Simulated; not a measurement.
Planning a run of the program on TeWS (2H monolayer (Janus)). The input:

```yaml
crystal:
  lattice:
    - [3.3678084596, 0.0, 0.0]
    - [-1.6839042298, 2.9166076811, 0.0]
    - [0.0, 0.0, 30.0]
  atoms:
    - { symbol: W, position: [0.3333333333, 0.6666666667, 0.5071918967] }
    - { symbol: S, position: [0.6666666667, 0.3333333333, 0.556523877] }
    - { symbol: Te, position: [0.6666666667, 0.3333333333, 0.443476123] }
  periodic: [true, true, false]
kpoints:
  mp_grid: { grid: [6, 6, 1] }
hamiltonian:
  xc: pbe
  pseudopotentials: { kind: paw, paw: { folder: soft_1 } }
scf:
  occupations: { method: fixed }
gw:
  n_empty_bands: 310
  ecut_chi: 60.0
  qp_bands: [v2, c2]
  qp_kpoints: band_edges
  screening: { model: contour_deformation }
```

```sh
dft run input.yaml --threads 4 --pin off --max-ram 17510MiB --backend cpu --events-out ev --progress --plain --runs-dir out
```

**Question.** Estimate wall time and host memory on 4 threads of Arm Neoverse V2, shared host.

It took 93 s; on shared hardware allow 46 s to 3.1 min. Peak host memory was 2.7 GiB. The sizes that set the cost: 5825 plane waves a state, 7 irreducible k points, 328 bands summed, 301 plane waves in the screening and 10 SCF cycles.

The screening grows as filled bands × empty bands × pairs of k points, times the square of the screening basis for the matrix.

[Paths, hosts, dates, memory and timing lines, banners, echoed tables and standing remarks are left out of the program output.]

[Logs are printed without paths, hosts, clocks, repeated set-up lines and the standing remarks that a program may print on its own settings, such as how far it seeks lower states.]

[Runs of the session that timed out or met a known fault of the program may be left out.]

[Cells called generated may have been cut or substituted from an entry of the Crystallography Open Database or the Materials Project.]

[Hosts, paths, dates, database ids (printed as entryN), source tags and the programs' standing remarks are cut or masked in the printed files.]
